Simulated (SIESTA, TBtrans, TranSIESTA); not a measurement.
# Green-function transport: two Fe(110) faces with their outer planes 5.0 Å apart, part 5 of 5

Aim: the magnetoresistance of two Fe(110) faces with their outer planes 5.0 Å apart. The current runs along the third cell vector; the first and last atoms are layers of the leads.

SIESTA 5.4.2, TranSIESTA 5.4.2 and TBtrans 5.4.2; LDA, numerical atomic orbitals (SZP), PseudoDojo norm-conserving files converted to PSML; Green functions with half-infinite leads (the session's first sound run).

So far. Step 8 (Transmission and current under bias, bias 0.6 V): The current is 1.92 μA for both spins, so I/V is 0.0413 G0. TBtrans prints each spin apart. By hand: Landauer's sum over the window from -0.3 to 0.3 eV: T (mean of the spins) at five even points is 0.0460, 0.0351, 0.0439, 0.0401, 0.0543, Simpson's rule gives a mean of 0.0407, and I ≈ 77.48 µS × 0.0407 × 0.6 V = 1.89 μA, with sharp Fermi edges.

## (12) T(E) at 0 V, case antiparallel

This step: LDA, numerical atomic orbitals (SZP), PseudoDojo norm-conserving files converted to PSML; open system by non-equilibrium Green functions (TBtrans 5.4.2).

Input file TBT.fdf:

```
TS.Voltage 0 eV
%block TBT.k
  18 0 0 0.0
  0 20 0 0.0
  0 0 1 0.0
%endblock TBT.k
%block TBT.Contour.line
  from -1.02 eV to 1.02 eV
  delta 0.04 eV
  method mid-rule
%endblock TBT.Contour.line
TBT.T.Bulk true
TBT.DOS.Gf true
TBT.T.Eig 0
TBT.Elecs.Eta 0.0001 eV
%include DEV.fdf
```

Command:

```sh
OMP_NUM_THREADS=1 mpirun -n 4 tbtrans TBT.fdf > antiparallel.tbt0.out
```

Log:

```text
[set-up: chosen lines alone; mixer, timer, moment and ruler lines and repeats of a warning are left out throughout]
                           *  WELCOME TO TBtrans  *
reinit: Reading from file TBT.fdf
reinit: System Label: DEV
tbt: Number of transport k-points = 182
tbt: Electronic temperature (reference)             =  300.0000 K
tbt: No applied bias
tbt:           >> Electrodes <<
tbt: >> Left
tbt:   Chemical shift                               =    0.000000 eV
tbt:   Electronic temperature                       =  300.000000 K
[...]
Left principal cell is perfect!
 Right principal cell is perfect!
Region (4): [A]-device
  [ 5 -- 8 ]
  [ 1 -- 4 ]
  [ 5 -- 6 ]
  [ 9 -- 12 ]
  [ 7 -- 8 ]
Region (4): [TRI] device region
tbt: [memory] sum of electrode and sparse: 3.618 MB
tbt: Estimated file size of DEV.TBT_UP.nc: 5.640 MB
[...]
Currents (ensure entire Fermi function window):
Left -> Right, V [V] / I [A]:  0.00000     V /  0.00000     A
Left -> Right, V [V] / P [W]:  0.00000     V /  0.00000     W
[...]
tbt: Estimated file size of DEV.TBT_DN.nc: 5.640 MB
[...]
Currents (ensure entire Fermi function window):
Left -> Right, V [V] / I [A]:  0.00000     V /  0.00000     A
Left -> Right, V [V] / P [W]:  0.00000     V /  0.00000     W
```

Wall time 2.6 min (4 MPI ranks of Intel Xeon Platinum 8259CL at 2.50GHz (Skylake/Cascade Lake), shared host); peak memory 0.26 GiB.

This step gave:

```
transmission of spin up   : 0.05388
transmission of spin down : 0.05388
conductance               : 0.05104 G₀
conductance per area      : 6.98e13 S/m²
```

Each spin. Table of transmission, up = down by energy, zero at the Fermi level:

energy (eV), transmission, up = down and a bar from the least value:
```
   -1.000     0.0272 ####
   -0.920     0.0234 #
   -0.800     0.0324 #######
   -0.720     0.0351 #########
   -0.640     0.0487 ##################
   -0.600     0.0416 ##############
   -0.520     0.0255 ###
   -0.440     0.0215 
   -0.320     0.0329 ########
   -0.240     0.0306 ######
   -0.160     0.0312 #######
   -0.040     0.0482 ##################
    0.000     0.0539 ######################
    0.040     0.0541 ######################
    0.160     0.0506 ####################
    0.200     0.0550 ######################
    0.240     0.0514 ####################
    0.320     0.0552 #######################
    0.440     0.0497 ###################
    0.520     0.0466 #################
    0.600     0.0455 ################
    0.720     0.0584 #########################
    0.800     0.0511 ####################
    0.920     0.0596 ##########################
    0.960     0.0662 ##############################
    1.000     0.0613 ###########################
```

The conductance is 0.0510 G0, 22 % under that of the case parallel. Per area that is a resistance of 0.0143 Ω µm².

## (13) Self-consistent junction under bias

This step: LDA, numerical atomic orbitals (SZP), PseudoDojo norm-conserving files converted to PSML; open system by non-equilibrium Green functions (TranSIESTA 5.4.2).

Moments antiparallel. At this level the bias starts from its own zero-bias density: 0.3 V.

Input file DEV.fdf:

```
SystemLabel DEV
NumberOfAtoms 12
NumberOfSpecies 1
%block ChemicalSpeciesLabel
  1 26 Fe
%endblock ChemicalSpeciesLabel
LatticeConstant 1.0 Ang
%block LatticeVectors
  2.830000 0.000000 0.000000
  1.415000 2.001112 0.000000
  0.000000 0.000000 27.012234
%endblock LatticeVectors
AtomicCoordinatesFormat Ang
%block AtomicCoordinatesAndAtomicSpecies
  0.000000 0.000000 1.000556 1
  1.415000 0.000000 3.001668 1
  0.000000 0.000000 5.002780 1
  1.415000 0.000000 7.003893 1
  0.000000 0.000000 9.005005 1
  1.415000 0.000000 11.006117 1
  0.000000 0.000000 16.006117 1
  1.415000 0.000000 18.007229 1
  0.000000 0.000000 20.008341 1
  1.415000 0.000000 22.009454 1
  0.000000 0.000000 24.010566 1
  1.415000 0.000000 26.011678 1
%endblock AtomicCoordinatesAndAtomicSpecies
%block DM.InitSpin
  1 2.50
  2 2.50
  3 2.50
  4 2.50
  5 2.50
  6 2.50
  7 -2.50
  8 -2.50
  9 -2.50
  10 -2.50
  11 -2.50
  12 -2.50
%endblock DM.InitSpin
XC.Functional LDA
XC.Authors PW92
PAO.BasisSize SZP
PAO.EnergyShift 0.01 Ry
PAO.SplitNorm 0.15
Mesh.Cutoff 300 Ry
ElectronicTemperature 300 K
Spin polarized
MaxSCFIterations 120
SCF.MustConverge true
SCF.DM.Tolerance 0.002
SCF.H.Tolerance 0.03 eV
TS.SCF.DM.Tolerance 0.0001
TS.SCF.H.Tolerance 3.675e-04 Ry
SCF.Mixer.Method Pulay
SCF.Mixer.Weight 0.05
SCF.Mixer.History 4
WriteMullikenPop 1
%block kgrid.MonkhorstPack
  10 0 0 0.0
  0 10 0 0.0
  0 0 2 0.0
%endblock kgrid.MonkhorstPack
%block TS.Elecs
  Left
  Right
%endblock TS.Elecs
%block TS.Elec.Left
  HS ELEC.TSHS
  DM-init bulk
  chemical-potential Left
  semi-inf-direction -A3
  electrode-position 1
  bulk true
  Eta 0.0001 eV
  Out-of-core true
  tbt.Out-of-core false
%endblock TS.Elec.Left
%block TS.Elec.Right
  HS ELECR.TSHS
  DM-init bulk
  chemical-potential Right
  semi-inf-direction +A3
  electrode-position end -1
  bulk true
  Eta 0.0001 eV
  Out-of-core true
  tbt.Out-of-core false
%endblock TS.Elec.Right
%block TS.ChemPots
  Left
  Right
%endblock TS.ChemPots
%block TS.ChemPot.Left
  mu V/2
  contour.eq
    begin
      C-Left
      T-Left
    end
%endblock TS.ChemPot.Left
%block TS.Contour.C-Left
  part circle
  from -110.0 eV + V/2 to -10 kT + V/2
  points 40
  method g-legendre
%endblock TS.Contour.C-Left
%block TS.Contour.T-Left
  part tail
  from prev to inf
  points 10
  method g-fermi
%endblock TS.Contour.T-Left
%block TS.ChemPot.Right
  mu -V/2
  contour.eq
    begin
      C-Right
      T-Right
    end
%endblock TS.ChemPot.Right
%block TS.Contour.C-Right
  part circle
  from -110.0 eV - V/2 to -10 kT - V/2
  points 40
  method g-legendre
%endblock TS.Contour.C-Right
%block TS.Contour.T-Right
  part tail
  from prev to inf
  points 10
  method g-fermi
%endblock TS.Contour.T-Right
TS.Elecs.Neglect.Principal true
TS.Contours.Eq.Pole 2.5 eV
%block TS.Contours.nEq
  neq
%endblock TS.Contours.nEq
%block TS.Contour.nEq.neq
  part line
  from -|V|/2 - 5 kT to |V|/2 + 5 kT
  delta 0.02 eV
  method mid-rule
%endblock TS.Contour.nEq.neq
Diag.ParallelOverK true
SaveElectrostaticPotential true
DM.UseSaveDM true
SolutionMethod transiesta
TS.Voltage 0.3 eV
TS.SCF.dQ.Converge false
TS.Contours.nEq.Eta 0.005 eV
```

Command:

```sh
OMP_NUM_THREADS=1 mpirun -n 4 siesta DEV.fdf > antiparallel.scf0.3.out
```

Log:

```text
[set-up: chosen lines alone; mixer, timer, moment and ruler lines and repeats of a warning are left out throughout]
                           *  WELCOME TO SIESTA  *
reinit: Reading from file DEV.fdf
reinit: System Label: DEV
Semicore shell(s) with  8 electrons included in the valence for Fe
# WARNING: This information might be incomplete!
siesta: System type = bulk
initatomlists: Number of atoms, orbitals, and projectors:     12   156   216
redata: Spin configuration                          = collinear
redata: Mesh Cutoff                                 =   300.0000 Ry
redata: Max. number of SCF Iter                     =      120
Total number of electrons:   192.000000
siesta: k-grid: Number of k-points = 116
Electrode: Left has very few k-points in the semi-infinite direction, at least 20 is recommended.
ts: Voltage                                         =    0.3000 Volts
ts: Electronic temperature                          =  300.000000 K
ts: Solution method                                 =    BTD
ts:           >> Electrodes <<
ts: >> Left
ts:   Semi-infinite direction for electrode         = negative wrt. E3
ts:   Chemical shift                                =    0.150000 eV
ts:   Electronic temperature                        =  300.000000 K
ts:   Bulk H, S in electrode region                 =    T
ts: >> Right
ts:   Semi-infinite direction for electrode         = positive wrt. E3
ts:   Chemical shift                                =   -0.150000 eV
ts:   Electronic temperature                        =  300.000000 K
ts:   Bulk H, S in electrode region                 =    T
ts:            >> Residual contour <<
ts:    Number of poles                              =   16
ts:    Number of poles                              =   16
ts:          >> Equilibrium contour <<
ts:         >> non-Equilibrium contour <<
 Left principal cell is perfect!
 Right principal cell is perfect!
Attempting to read DM, EDM from TSDE file... Succeeded...
                     *  WELCOME TO TRANSIESTA  *
InitMesh: MESH = 30 x 24 x 288 = 207360
InitMesh: Mesh cutoff (required, used) =   300.000   314.171 Ry
[...]
transiesta: Charge distribution, target =    192.00000
Total charge                  [Q]  :     96.00633     96.00632    192.01265
Device                        [D]  :     31.89949     31.89949
Left                          [E1] :    36.12247     27.63613
Left                 / device [C1] :     0.11865      0.10889
Right                         [E2] :    27.63613     36.12247
Right                / device [C2] :     0.10889      0.11865
Other                         [O]  :      0.12070      0.12070
Excess charge                [dQ]  :  1.26486E-02
ts-q:         D        E1        C1        E2        C2         dQ    Qup-Qdn
ts-q:    63.763    63.759     0.300    63.759     0.139 -0.399E-01  0.904E-01
[...]
iscf     Eharris(eV)        E_KS(eV)     FreeEng(eV)     dDmax    Ef(eV) dHmax(eV)
ts-scf:    1   -51832.146136   -51843.305724   -51843.305724  0.028101 -4.617503 23.764437
ts-q:    79.077    63.759   -32.902    63.759     0.567 -0.175E+02  0.509E+00
ts-scf:    2    -7716.340738   -39033.699515   -39033.699515  3.432082 -4.617503**********
[... further lines left out ...]
ts-scf:  118   -51849.013360   -51849.014569   -51849.014569  0.000808 -4.617503  0.007875
ts-q:    63.799    63.759     0.228    63.759     0.227  0.127E-01  0.161E+00
ts-scf:  119   -51849.015030   -51849.014807   -51849.014807  0.000047 -4.617503  0.008676
ts-q:    63.799    63.759     0.228    63.759     0.227  0.127E-01  0.162E+00
ts-scf:  120   -51849.015260   -51849.015029   -51849.015029  0.000219 -4.617503  0.006793
SCF_NOT_CONV: SCF did not converge in maximum number of steps (required).
[...]
Stopping Program from Node:    0
```

Elapsed: 38 min, on 4 MPI ranks; peak memory 0.8 GiB.

The run stopped without converging, so none of its numbers is a property of the system.

Under bias the cycle did not settle; smaller steps in voltage or gentler mixing are the usual cure. The sweep ends here.

## (14) Magnetoresistance

This step: magnetoresistance from the two alignments (SIESTA post-processed).

The two alignments give the magnetoresistance, (G parallel − G antiparallel) / G antiparallel.

Numbers from this step:

- conductance, parallel: 0.06572 G₀
- conductance, antiparallel: 0.05104 G₀
- magnetoresistance: 28.76 %

## (15) Summary of results

```yaml
conductance_parallel: 0.0657 G₀
conductance_antiparallel: 0.0510 G₀
current_at_0p6_v_parallel: 1.92 μA
magnetoresistance: 28.8 %
```

Turning one lead's moments takes the conductance from 0.0657 to 0.0510 G0, a magnetoresistance of (0.06572 − 0.05104) / 0.05104 = 28.8 %. In the case parallel the junction passes 7.3 % of what the lead's channels allow. Its spin polarisation (up − down)/(up + down) at the Fermi level is 1.6 %, and it runs from -16 to 6.4 % within 0.08 eV. At 0.6 V the self-consistent current is 0.62 times what the zero-bias transmission gives. At 0.6 V, 83 % of the bias drops between the leads' faces. The geometry stands as built, unrelaxed. In the case antiparallel T(E), summed over spins, doesn't run one way near the Fermi level; it lies from 0.079 to 0.11 within 0.08 eV. The transverse mesh and the energy step were not refined, so the conductance is not shown to be converged. TranSIESTA warns that the electrodes have fewer than the 20 k-points along the current that it recommends. Moments are collinear throughout. Of the session's 14 records, 1 is not shown: repeated electrode runs and relaxations, cycles of the same form as earlier ones, some side tests of settings, or summaries that rest on unsound runs.

[Logs are printed without paths, hosts, clocks, repeated set-up lines and the standing remarks that a program may print on its own settings, such as how far it seeks lower states.]

[Hosts, paths, dates, database ids (printed as entryN), source tags and the programs' standing remarks are cut or masked in the printed files.]

[The hand estimate by Mott's formula is printed only where it lies within 25 % of the full integral.]
